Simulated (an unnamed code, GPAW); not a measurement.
## Ballistic transport through graphene, current along armchair, 1 cells wide; Cl on top of one C, which is raised by 0.35 Å, cheap and dear

How well does graphene, current along armchair, 1 cells wide; Cl on top of one C, which is raised by 0.35 Å conduct at low bias, and how far do basis and functional move the answer?

Calculated with GPAW 26.7.0 and the unnamed code; unnamed-code plane waves; Landauer transmission by layers, zero bias; PAW set soft_1, in the first sound run; inputs show where later runs differ.

## (1) The starting structure

The cell holds 33 atoms: 32 C and 1 Cl. Cell: a = 2.460 Å, b = 12.000 Å, c = 34.087 Å, α = 90.0°, β = 90.0°, γ = 90.0°. Regions: left lead, 12 atoms (12 C); channel, 9 atoms (8 C and 1 Cl); right lead, 12 atoms (12 C). Vacuum lies along b. The structure is stacked along c, and the current runs across the ab planes.

## (2) Plane-wave reference (PBE)

A plane-wave run comes first: its basis does not favour the atoms, so it serves as the reference for the orbital bases.

Contents of input.yaml:

```yaml
crystal:
  lattice:
    - [2.46, 0.0, 0.0]
    - [0.0, 12.0, 0.0]
    - [0.0, 0.0, 34.086759893]
  atoms:
    - { symbol: C, position: [0.0, 0.5, 0.01041875] }
    - { symbol: C, position: [0.0, 0.5, 0.05208125] }
    - { symbol: C, position: [0.5, 0.5, 0.07291875] }
    - { symbol: C, position: [0.5, 0.5, 0.11458125] }
    - { symbol: C, position: [0.0, 0.5, 0.13541875] }
    - { symbol: C, position: [0.0, 0.5, 0.17708125] }
    - { symbol: C, position: [0.5, 0.5, 0.19791875] }
    - { symbol: C, position: [0.5, 0.5, 0.23958125] }
    - { symbol: C, position: [0.0, 0.5, 0.26041875] }
    - { symbol: C, position: [0.0, 0.5, 0.30208125] }
    - { symbol: C, position: [0.5, 0.5, 0.32291875] }
    - { symbol: C, position: [0.5, 0.5, 0.36458125] }
    - { symbol: C, position: [0.0, 0.5, 0.38541875], spin: 0.5 }
    - { symbol: C, position: [0.0, 0.5, 0.42708125] }
    - { symbol: C, position: [0.5, 0.5, 0.44791875] }
    - { symbol: C, position: [0.5, 0.529166667, 0.48958125] }
    - { symbol: Cl, position: [0.5, 0.6875, 0.48958125] }
    - { symbol: C, position: [0.0, 0.5, 0.51041875] }
    - { symbol: C, position: [0.0, 0.5, 0.55208125] }
    - { symbol: C, position: [0.5, 0.5, 0.57291875] }
    - { symbol: C, position: [0.5, 0.5, 0.61458125] }
    - { symbol: C, position: [0.0, 0.5, 0.63541875] }
    - { symbol: C, position: [0.0, 0.5, 0.67708125] }
    - { symbol: C, position: [0.5, 0.5, 0.69791875] }
    - { symbol: C, position: [0.5, 0.5, 0.73958125] }
    - { symbol: C, position: [0.0, 0.5, 0.76041875] }
    - { symbol: C, position: [0.0, 0.5, 0.80208125] }
    - { symbol: C, position: [0.5, 0.5, 0.82291875] }
    - { symbol: C, position: [0.5, 0.5, 0.86458125] }
    - { symbol: C, position: [0.0, 0.5, 0.88541875] }
    - { symbol: C, position: [0.0, 0.5, 0.92708125] }
    - { symbol: C, position: [0.5, 0.5, 0.94791875] }
    - { symbol: C, position: [0.5, 0.5, 0.98958125] }
magnetization:
  spin_polarized: true
kpoints:
  mp_grid: { grid: [17, 1, 2] }
hamiltonian:
  xc: pbe
  pseudopotentials: { kind: paw, paw: { folder: soft_1 } }
scf:
  occupations: { method: fermi_dirac, width: 0.1 }
output:
  transmission: { leads: [[0, 4]], e_range: [-1, 1], de: 0.05, kmesh: [45, 1] }
  write_potential: true
  write_density: true
  volumetric_format: npy
  elf: true
```

Run with:

```bash
> dft run input.yaml --threads 4 --pin off --max-ram 12288MiB --backend cpu --events-out ev --progress --plain --runs-dir out
```

Numbers of over 12 decimals in the logs are rounded to 6 here.

The program printed:

```text
Engine: dft, aarch64-unknown-linux-gnu
Pseudopotentials: kind: paw
Pseudopotential: C, paw, valence charge 4, recommended cutoff 420 eV (normal), soft_1/C.paw
Pseudopotential: Cl, paw, valence charge 7, recommended cutoff 420 eV (normal), soft_1/Cl.paw
Functional definition: PBE
  parameter kappa = 0.804
  parameter beta = 0.066725
  exchange = pbe_x(kappa = kappa, mu = beta*pi^2/3)
  correlation = pbe_c(beta = beta)
Crystal: 33 atoms, lattice volume = 1006.241 Å³
Basis set: ecut = 420 eV, 19557 PW (Γ)
Bands: 101, of which v1, the nominal top of the filled ones, is band 68 counted from 1 (67 counted from 0)
Symmetry: 2 space group operations
Space group: Pm (ITA 6), of the structure as read, at distance tolerance 1.0e-4 Å
Magnetic group: BNS 6.18 (UNI 25), of the structure as read, at distance tolerance 1.0e-4 Å
k-points: 18 of 34
Non-local potential: C, projectors of the file, l = 0: 2, l = 1: 2, l = 2: 1
Non-local potential: Cl, projectors of the file, l = 0: 2, l = 1: 2, l = 2: 1
PAW form: soft (Blöchl's): semilocal exchange-correlation on the pseudo side does not see the compensation charge
PAW one-centre angular grid: C, 110 points (default); XC on 64 Gauss nodes
PAW one-centre angular grid: Cl, 110 points (default); XC on 64 Gauss nodes
Initial density: superposition of atomic densities (neutral atoms: chi_scale 0, normalization atom)
Starting moments: Σ|m| = 0.5 μB on 1 of 33 sites
Initial wavefunctions: pseudopotential atomic-orbital guess
Functional: x = pbe(κ = 0.804, μ = 0.219515), c = pbe(β = 0.066725)
SCF iter   1: F=—  HF=-9127.330535 eV  |F-HF|=—  |Δ(HF+E_count)|=         —  Δρ=3.53e-2 (↑3.46e-2 ↓3.53e-2)  dr2=5.47e1  dr2_m=5.94e-2  M=0.040 μB ∫|m|=0.151 μB  β_m=0.30  ethr=3.10e-3  ⟨swp⟩=9.9  Hψ=22166  notcnv=0  defer=522
preconditioner: auto → LDOS  [metal: Δε(μ)=0.012 eV  Ē_g=16.046 eV  σ=0.100 eV  W_gap=0.03  n_scr=122 (ndim 8)  ℏωp=13.6 eV  f_vac=0.636  D(μ)=2.27/eV (n_scr^D=12)]
spin=Collinear: LDOS preconditioning applied to the charge; magnetization (m = ρ↑ − ρ↓) channel mixes plain (no charge-response kernel on spin).
SCF iter   2: F=—  HF=-9114.203935 eV  |F-HF|=—  |Δ(HF+E_count)|=    1.31e1  Δρ=2.18e-2 (↑2.13e-2 ↓2.18e-2)  dr2=1.96e1  dr2_m=3.21e-2  M=0.040 μB ∫|m|=0.139 μB  β_m=0.30  ethr=3.10e-3  ⟨swp⟩=4.3  Hψ=7913  notcnv=0  defer=727
SCF iter   3: F=—  HF=-9107.654305 eV  |F-HF|=—  |Δ(HF+E_count)|=    6.55e0  Δρ=5.05e-3 (↑4.96e-3 ↓5.05e-3)  dr2=1.32e0  dr2_m=1.74e-2  M=0.045 μB ∫|m|=0.122 μB  β_m=0.30  ethr=3.10e-3  ⟨swp⟩=6.8  Hψ=8686  notcnv=0  defer=772
SCF iter   4: F=—  HF=-9107.596603 eV  |F-HF|=—  |Δ(HF+E_count)|=   5.77e-2  Δρ=3.59e-3 (↑3.59e-3 ↓3.57e-3)  dr2=7.08e-1  dr2_m=9.99e-3  M=0.046 μB ∫|m|=0.113 μB  β_m=0.30  ethr=9.77e-4  ⟨swp⟩=2.6  Hψ=4325  notcnv=0  defer=783
SCF iter   5: F=—  HF=-9107.534697 eV  |F-HF|=—  |Δ(HF+E_count)|=   6.19e-2  Δρ=1.23e-3 (↑1.23e-3 ↓1.10e-3)  dr2=5.10e-2  dr2_m=5.56e-3  M=0.048 μB ∫|m|=0.109 μB  β_m=0.30  ethr=5.24e-4  ⟨swp⟩=4.8  Hψ=4771  notcnv=0  defer=777
SCF iter   6: F=—  HF=-9107.534826 eV  |F-HF|=—  |Δ(HF+E_count)|=   1.29e-4  Δρ=9.08e-4 (↑9.08e-4 ↓7.62e-4)  dr2=1.84e-2  dr2_m=3.19e-3  M=0.048 μB ∫|m|=0.103 μB  β_m=0.30  ethr=3.78e-5  ⟨swp⟩=2.0  Hψ=5652  notcnv=0  defer=792
SCF iter   7: F=—  HF=-9107.537235 eV  |F-HF|=—  |Δ(HF+E_count)|=   2.41e-3  Δρ=5.81e-4 (↑5.81e-4 ↓4.91e-4)  dr2=5.35e-3  dr2_m=1.88e-3  M=0.049 μB ∫|m|=0.100 μB  β_m=0.30  ethr=1.36e-5  ⟨swp⟩=2.2  Hψ=3685  notcnv=0  defer=792
Mixer restart at iter 7: flushing history
spin-set hold released at iteration 7 (site moments contracting): the magnetisation degrees of freedom join the quasi-Newton model from the next iteration; the mixer history was flushed
SCF iter   8: F=—  HF=-9107.538084 eV  |F-HF|=—  |Δ(HF+E_count)|=   8.49e-4  Δρ=4.61e-4 (↑4.61e-4 ↓3.68e-4)  dr2=3.45e-3  dr2_m=1.13e-3  M=0.050 μB ∫|m|=0.097 μB  β_m=0.65  ethr=3.96e-6  ⟨swp⟩=1.2  Hψ=2925  notcnv=0  defer=790
SCF iter   9: F=—  HF=-9107.539625 eV  |F-HF|=—  |Δ(HF+E_count)|=   1.54e-3  Δρ=1.06e-4 (↑1.06e-4 ↓7.01e-5)  dr2=1.91e-4  dr2_m=4.00e-5  M=0.059 μB ∫|m|=0.092 μB  β_m=0.78  ethr=2.55e-6  ⟨swp⟩=2.0  Hψ=5134  notcnv=0  defer=790
[...]
SCF iter  16: F=-9107.540895 eV  HF=-9107.540878 eV  |F-HF|=1.75e-5  |Δ(HF+E_count)|=   3.48e-4  Δρ=5.55e-5 (↑4.41e-5 ↓5.55e-5)  dr2=8.47e-6  dr2_m=2.27e-5  M=0.159 μB ∫|m|=0.234 μB  β_m=0.46  ethr=2.34e-9  ⟨swp⟩=4.2  Hψ=9275  notcnv=0  defer=790
SCF iter  17: F=-9107.540998 eV  HF=-9107.540999 eV  |F-HF|=1.57e-6  |Δ(HF+E_count)|=   1.22e-4  Δρ=4.45e-5 (↑4.45e-5 ↓2.96e-5)  dr2=1.72e-5  dr2_m=1.23e-5  M=0.205 μB ∫|m|=0.315 μB  β_m=0.63  ethr=2.34e-9  ⟨swp⟩=4.8  Hψ=10330  notcnv=0  defer=790
SCF iter  18: F=-9107.541032 eV  HF=-9107.541029 eV  |F-HF|=3.16e-6  |Δ(HF+E_count)|=   2.97e-5  Δρ=1.92e-5 (↑1.92e-5 ↓1.82e-5)  dr2=4.26e-7  dr2_m=3.17e-6  M=0.182 μB ∫|m|=0.276 μB  β_m=0.66  ethr=2.34e-9  ⟨swp⟩=4.1  Hψ=9260  notcnv=0  defer=790
SCF iter  19: F=-9107.541040 eV  HF=-9107.541038 eV  |F-HF|=1.62e-6  |Δ(HF+E_count)|=   9.34e-6  Δρ=1.30e-5 (↑1.30e-5 ↓1.27e-5)  dr2=6.77e-8  dr2_m=1.52e-6  M=0.185 μB ∫|m|=0.282 μB  β_m=0.81  ethr=7.41e-11  ⟨swp⟩=32.6  Hψ=38142  notcnv=0
SCF iter  20: F=-9107.541047 eV  HF=-9107.541047 eV  |F-HF|=7.96e-8  |Δ(HF+E_count)|=   8.29e-6  Δρ=3.04e-6 (↑3.04e-6 ↓2.07e-6)  dr2=1.56e-7  dr2_m=4.99e-8  M=0.192 μB ∫|m|=0.295 μB  β_m=0.75  ethr=5.02e-11  ⟨swp⟩=8.4  Hψ=17593  notcnv=0
SCF iter  21: F=-9107.541047 eV  HF=-9107.541047 eV  |F-HF|=6.67e-9  |Δ(HF+E_count)|=   8.04e-8  Δρ=1.42e-6 (↑1.42e-6 ↓1.31e-6)  dr2=2.56e-8  dr2_m=1.38e-8  M=0.191 μB ∫|m|=0.293 μB  β_m=0.63  ethr=5.02e-11  ⟨swp⟩=2.0  Hψ=13417  notcnv=0
SCF iter  22: F=-9107.541047 eV  HF=-9107.541047 eV  |F-HF|=6.04e-10  |Δ(HF+E_count)|=   5.25e-8  Δρ=4.36e-7 (↑4.15e-7 ↓4.36e-7)  dr2=1.23e-9  dr2_m=1.51e-9  M=0.191 μB ∫|m|=0.294 μB  β_m=0.73  ethr=1.90e-11  ⟨swp⟩=4.1  Hψ=9904  notcnv=0
SCF iter  23: F=-9107.541047 eV  HF=-9107.541047 eV  |F-HF|=6.11e-9  |Δ(HF+E_count)|=   3.47e-8  Δρ=1.00e-6 (↑1.00e-6 ↓7.90e-7)  dr2=2.15e-9  dr2_m=7.32e-9  M=0.191 μB ∫|m|=0.293 μB  β_m=0.73  ethr=1.00e-12  ⟨swp⟩=4.6  Hψ=11600  notcnv=0
SCF iter  24: F=-9107.541047 eV  HF=-9107.541047 eV  |F-HF|=3.97e-10  |Δ(HF+E_count)|=   3.52e-8  Δρ=2.65e-7 (↑2.65e-7 ↓2.62e-7)  dr2=3.16e-10  dr2_m=5.97e-10  M=0.191 μB ∫|m|=0.294 μB  β_m=0.63  ethr=1.00e-12  ⟨swp⟩=4.1  Hψ=10883  notcnv=0
SCF iter  25: F=-9107.541047 eV  HF=-9107.541047 eV  |F-HF|=5.28e-11  |Δ(HF+E_count)|=   2.75e-9  Δρ=8.05e-8 (↑7.61e-8 ↓8.05e-8)  dr2=1.19e-11  dr2_m=5.48e-11  M=0.191 μB ∫|m|=0.294 μB  ethr=1.00e-12  ⟨swp⟩=3.2  Hψ=8655  notcnv=0
SCF 1 converged in 25 iterations: F = -9107.541047 eV  dr2 = 1.19e-11
  greatest PAW one-centre occupation: 0.923 electrons in one spin orbital (limit 2), on the Cl atom at site 16 (counted from 0), in its partial waves of l = 0
at 3 of the mixer's solves, the last at iteration 15, it left a direction of its history that read negative out of its fit and stepped the other way along it
transmission: 202 of 1978 steps passed
transmission: 401 of 1978 steps passed
[...]
transmission: 1978 of 1978 steps passed
WARN: The output density's exchange-correlation potential varies sharply where the density is thin. Do not read a vacuum level from v_tot or v_xc, or from such a field of the output density. On a cell that repeats whose density bears no net charge and no dipole along the vacuum's axis use v_es (v_loc + v_h of the components); under efield.dipole_correction with no amplitude use v_es + v_field, which holds any externa [...]
SCF converged after 25 iterations
Magnetization: 0.1913 μB (67.5956 up, 67.4044 down)
Absolute magnetization: 0.2943 μB (∫|ρ↑−ρ↓|, with the PAW one-centre terms)
Spin contamination: 0.0123 ħ² per cell (⟨S²⟩ above its minimum at these occupations)
Per-site moments (μB) at R_I (Å): [(0.000419208, 0.585808), (-0.000420142, 0.585808), (0.000624439, 0.585808), (-0.000634496, 0.585808), (0.000940805, 0.585808), (-0.000985471, 0.585808), (0.00145752, 0.585808), (-0.00161495, 0.585808), (0.00250988, 0.585808), (-0.00287868, 0.585808), (0.0052317, 0.585808), (-0.0057133, 0.585808), (0.014280, 0.585808), (-0.012534, 0.585808), (0.057336, 0.585895), (-0.0017029, 0.60333 [...]
Free energy (F): -9107.541047 eV
Harris-Foulkes:  -9107.541047 eV  (|F-HF|=5.28e-11)
Internal energy: -9107.466149 eV  (E = F + TS)
E sigma→0 (E₀):  -9107.503598 eV
Entropy (-TS):   -0.074898 eV (-2.270 meV/atom)
Fermi energy:    -1.102648 eV
--- Per-component energies (eV) ---
  E_band       = -1354.341559
  E_kinetic    = 2992.358702
  E_local      = -31047.026070  (includes V_loc(G=0)·N_el)
  E_nonlocal   = 782.656024
  E_hartree    = 14070.171573
  E_xc         = -1611.550690
  E_vxc        = -1968.733990  (∫ρ·V_xc dr)
  E_paw        = -3862.364177  (= ΣΔE_a)
  E_vpaw       = -253.940084  (= ΣTr[D̂ρ^β])
  E_aug_tail   = 0.000632  (compensation charges beyond the density's cutoff)
  E_ewald      = 9568.287856
  E_smearing   = -0.074898  (= −TS)
  E_closure    = -0.000000  (closes the sum)
  Σ components = -9107.541047   (vs F -9107.541047, Δ=0.00e0)
--- Band table (eV; the first three rows and the last of 36) ---
  k-point 0 ↑: bands = [... 64 lower, -3.6901, -3.5114, -1.9889, 0.2755, 0.7715, 1.3833, 1.4734, 2.2345, ... 29 higher]
  k-point 1 ↑: bands = [... 64 lower, -3.8256, -3.4665, -1.9908, 0.2755, 0.8720, 1.0474, 2.0246, 2.0747, ... 29 higher]
  k-point 2 ↑: bands = [... 64 lower, -3.6564, -3.4375, -1.9367, -0.1864, 0.7586, 1.3660, 1.4731, 2.3183, ... 29 higher]
  k-point 17 ↓: bands = [... 64 lower, -3.1725, -3.0709, -2.9125, -0.9677, 0.7023, 0.7137, 0.7978, 0.8715, ... 29 higher]
--- Transmission ---
  basis      : 261 plane waves across, 43 finite elements along
  points     : 23, standing for a mesh of 45 x 1
  energies   : 41 from -1.000000 to 1.000000 eV about the Fermi level, 0.050000 eV apart; the leads are filled to 0.000000 eV, and channels, transmission and decay are at 0.000000 eV
  crystal 0  : C4, at the sites [0, 4], period 4.2608 Å, over 29.83 Å; its Hamiltonian steps by up to 80.7 meV: too much for a lead, lay more layers or, if its atoms are ordered, name the step of that order
    offset         : up to 0.0000 Å between an atom of the period and one for which it stands
    channels       : 4.444444e-2 up, 4.444444e-2 down
    conductance    : none, the energies end too early or step too widely for 300 K: set another output.transmission.e_range or a lower de, or, where they end at an eighth of basis.ecutwfc, a higher one
    slowest decay  : 0.0460 /Å at (0.3111, 0.0000)
  junction   : crystal 0 to crystal 0, -1.42 to 28.41 Å
    transmission   : 6.973548e-3 up, 7.535092e-3 down
    conductance    : none, the energies end too early or step too widely for 300 K: set another output.transmission.e_range or a lower de, or, where they end at an eighth of basis.ecutwfc, a higher one
```

Wall time 15 min (4 threads of Arm Neoverse V2, shared host); peak memory 4.8 GiB.

This step gave:

```yaml
free_energy: -9107.5410 eV
smearing_term_ts: 0.07490 eV
magnetization: 0.1913 μB
absolute_magnetization: 0.2943 μB
symmetry_operations: 2
lead_level: 0 eV from the Fermi level
transmission_at_the_fermi_level_spin_up: 0.006974
transmission_at_the_fermi_level_spin_down: 0.007535
lead_channels_spin_up: 0.04444
lead_channels_spin_down: 0.04444
step_of_the_potential_along_the_lead: 80.7 meV
offset_of_the_lead: 0 Å
slowest_decay_of_the_lead: 0.046 Å⁻¹
```

Each spin. Transmission, zone mean against energy, zero at the Fermi level:

```csv
energy (eV),"T, spin up","T, spin down"
-1.000,0.0214,0.0219
-0.950,0.0206,0.0211
-0.900,0.0200,0.0206
-0.850,0.0196,0.0202
-0.800,0.0189,0.0196
-0.750,0.0181,0.0186
-0.700,0.0176,0.0180
-0.600,0.0165,0.0170
-0.550,0.0144,0.0151
-0.500,0.0137,0.0141
-0.450,0.0132,0.0134
-0.400,0.0131,0.0133
-0.350,0.0130,0.0131
-0.300,0.0126,0.0125
-0.250,0.0116,0.0112
-0.200,0.00634,0.00672
-0.150,0.00623,0.00650
-0.100,0.00644,0.00680
-0.050,0.00668,0.00714
0.000,0.00697,0.00754
0.050,0.00746,0.00809
0.100,0.0103,0.0106
0.150,0.00611,0.00735
0.200,0.00691,0.00820
0.250,0.00727,0.00869
0.300,0.00754,0.00910
0.350,0.00777,0.00947
0.400,0.00798,0.00982
0.450,0.0130,0.0137
0.500,0.0164,0.0176
0.550,0.0184,0.0203
0.600,0.0197,0.0225
0.700,0.0238,0.0270
0.750,0.0275,0.0306
0.800,0.0300,0.0336
0.850,0.0321,0.0363
0.900,0.0339,0.0387
0.950,0.0384,0.0427
1.000,0.0422,0.0467
```

Each spin. Table of open channels, zone mean by energy, zero at the Fermi level:

```csv
energy (eV),"channels, spin up","channels, spin down"
-1.000,0.356,0.356
-0.950,0.311,0.311
-0.850,0.267,0.267
-0.800,0.267,0.267
-0.700,0.222,0.222
-0.650,0.222,0.222
-0.600,0.222,0.222
-0.500,0.178,0.178
-0.450,0.133,0.133
-0.400,0.133,0.133
-0.300,0.133,0.133
-0.250,0.133,0.133
-0.150,0.0444,0.0444
-0.100,0.0444,0.0444
-0.050,0.0444,0.0444
0.000,0.0444,0.0444
0.050,0.0444,0.0444
0.100,0.0444,0.0444
0.150,0.0444,0.0444
0.250,0.0444,0.0444
0.300,0.0444,0.0444
0.400,0.0444,0.0444
0.450,0.133,0.133
0.500,0.133,0.133
0.600,0.133,0.133
0.650,0.133,0.133
0.700,0.178,0.178
0.800,0.222,0.222
0.850,0.222,0.222
0.950,0.267,0.267
1.000,0.267,0.267
```

At 0.0000 eV from the Fermi level; k in fractions of b1, b2; points that symmetry leaves. k resolved, by row, the first 40 of 46 rows:

```csv
spin,k1,k2,weight,t_junction_0,channels_crystal_0
up,0,0,0.02222,0,0
up,0.02222,0,0.04444,0,0
up,0.04444,0,0.04444,0,0
up,0.06667,0,0.04444,0,0
up,0.08889,0,0.04444,0,0
up,0.1111,0,0.04444,0,0
up,0.1333,0,0.04444,0,0
up,0.1556,0,0.04444,0,0
up,0.1778,0,0.04444,0,0
up,0.2,0,0.04444,0,0
up,0.2222,0,0.04444,0,0
up,0.2444,0,0.04444,0,0
up,0.2667,0,0.04444,0,0
up,0.2889,0,0.04444,0,0
up,0.3111,0,0.04444,0,0
up,0.3333,0,0.04444,0.1569,1
up,0.3556,0,0.04444,0,0
up,0.3778,0,0.04444,0,0
up,0.4,0,0.04444,0,0
up,0.4222,0,0.04444,0,0
up,0.4444,0,0.04444,0,0
up,0.4667,0,0.04444,0,0
up,0.4889,0,0.04444,0,0
dn,0,0,0.02222,0,0
dn,0.02222,0,0.04444,0,0
dn,0.04444,0,0.04444,0,0
dn,0.06667,0,0.04444,0,0
dn,0.08889,0,0.04444,0,0
dn,0.1111,0,0.04444,0,0
dn,0.1333,0,0.04444,0,0
dn,0.1556,0,0.04444,0,0
dn,0.1778,0,0.04444,0,0
dn,0.2,0,0.04444,0,0
dn,0.2222,0,0.04444,0,0
dn,0.2444,0,0.04444,0,0
dn,0.2667,0,0.04444,0,0
dn,0.2889,0,0.04444,0,0
dn,0.3111,0,0.04444,0,0
dn,0.3333,0,0.04444,0.1695,1
dn,0.3556,0,0.04444,0,0
```

Crystal 0, spin up, k parallel (0, 0); distinct values, listed up to 1.5 1/Å. Table of Im kz of the slowest decaying states by energy, zero at the Fermi level:

```csv
energy (eV),decay 1 (Å⁻¹),decay 2 (Å⁻¹),decay 3 (Å⁻¹),decay 4 (Å⁻¹)
-1.000,0.210,0.379,0.467,1.07
-0.850,0.215,0.391,0.478,1.06
-0.700,0.219,0.402,0.488,1.04
-0.550,0.221,0.413,0.497,1.02
-0.450,0.222,0.419,0.503,1.00
-0.300,0.223,0.429,0.510,0.983
-0.150,0.222,0.438,0.517,0.963
0.000,0.220,0.446,0.523,0.941
0.150,0.216,0.454,0.529,0.920
0.300,0.212,0.462,0.534,0.898
0.450,0.206,0.469,0.538,0.875
0.550,0.202,0.474,0.541,0.860
0.700,0.193,0.480,0.545,0.836
0.850,0.184,0.487,0.548,0.812
1.000,0.172,0.492,0.550,0.786
```

Crystal 0, spin dn, k parallel (0, 0); distinct values, listed up to 1.5 1/Å. Table of Im kz of the slowest decaying states by energy, zero at the Fermi level:

```csv
energy (eV),decay 1 (Å⁻¹),decay 2 (Å⁻¹),decay 3 (Å⁻¹),decay 4 (Å⁻¹)
-1.000,0.210,0.379,0.467,1.07
-0.900,0.214,0.387,0.475,1.06
-0.800,0.217,0.395,0.481,1.05
-0.700,0.219,0.402,0.488,1.04
-0.600,0.221,0.409,0.494,1.02
-0.500,0.222,0.416,0.500,1.01
-0.400,0.223,0.423,0.505,0.997
-0.300,0.223,0.429,0.510,0.983
-0.200,0.222,0.435,0.515,0.970
-0.100,0.221,0.441,0.519,0.956
0.000,0.220,0.446,0.523,0.941
0.100,0.218,0.452,0.527,0.927
0.200,0.215,0.457,0.531,0.913
0.300,0.212,0.462,0.534,0.898
0.400,0.208,0.467,0.537,0.883
0.500,0.204,0.472,0.540,0.867
0.600,0.199,0.476,0.542,0.852
0.700,0.193,0.480,0.545,0.836
0.800,0.187,0.485,0.547,0.820
0.900,0.180,0.489,0.549,0.803
1.000,0.172,0.492,0.550,0.786
```

[end of part 1 of 4]

[Logs are printed without paths, hosts, clocks, repeated set-up lines and the standing remarks that a program may print on its own settings, such as how far it seeks lower states.]

[Hosts, paths, dates, database ids (printed as entryN), source tags and the programs' standing remarks are cut or masked in the printed files.]
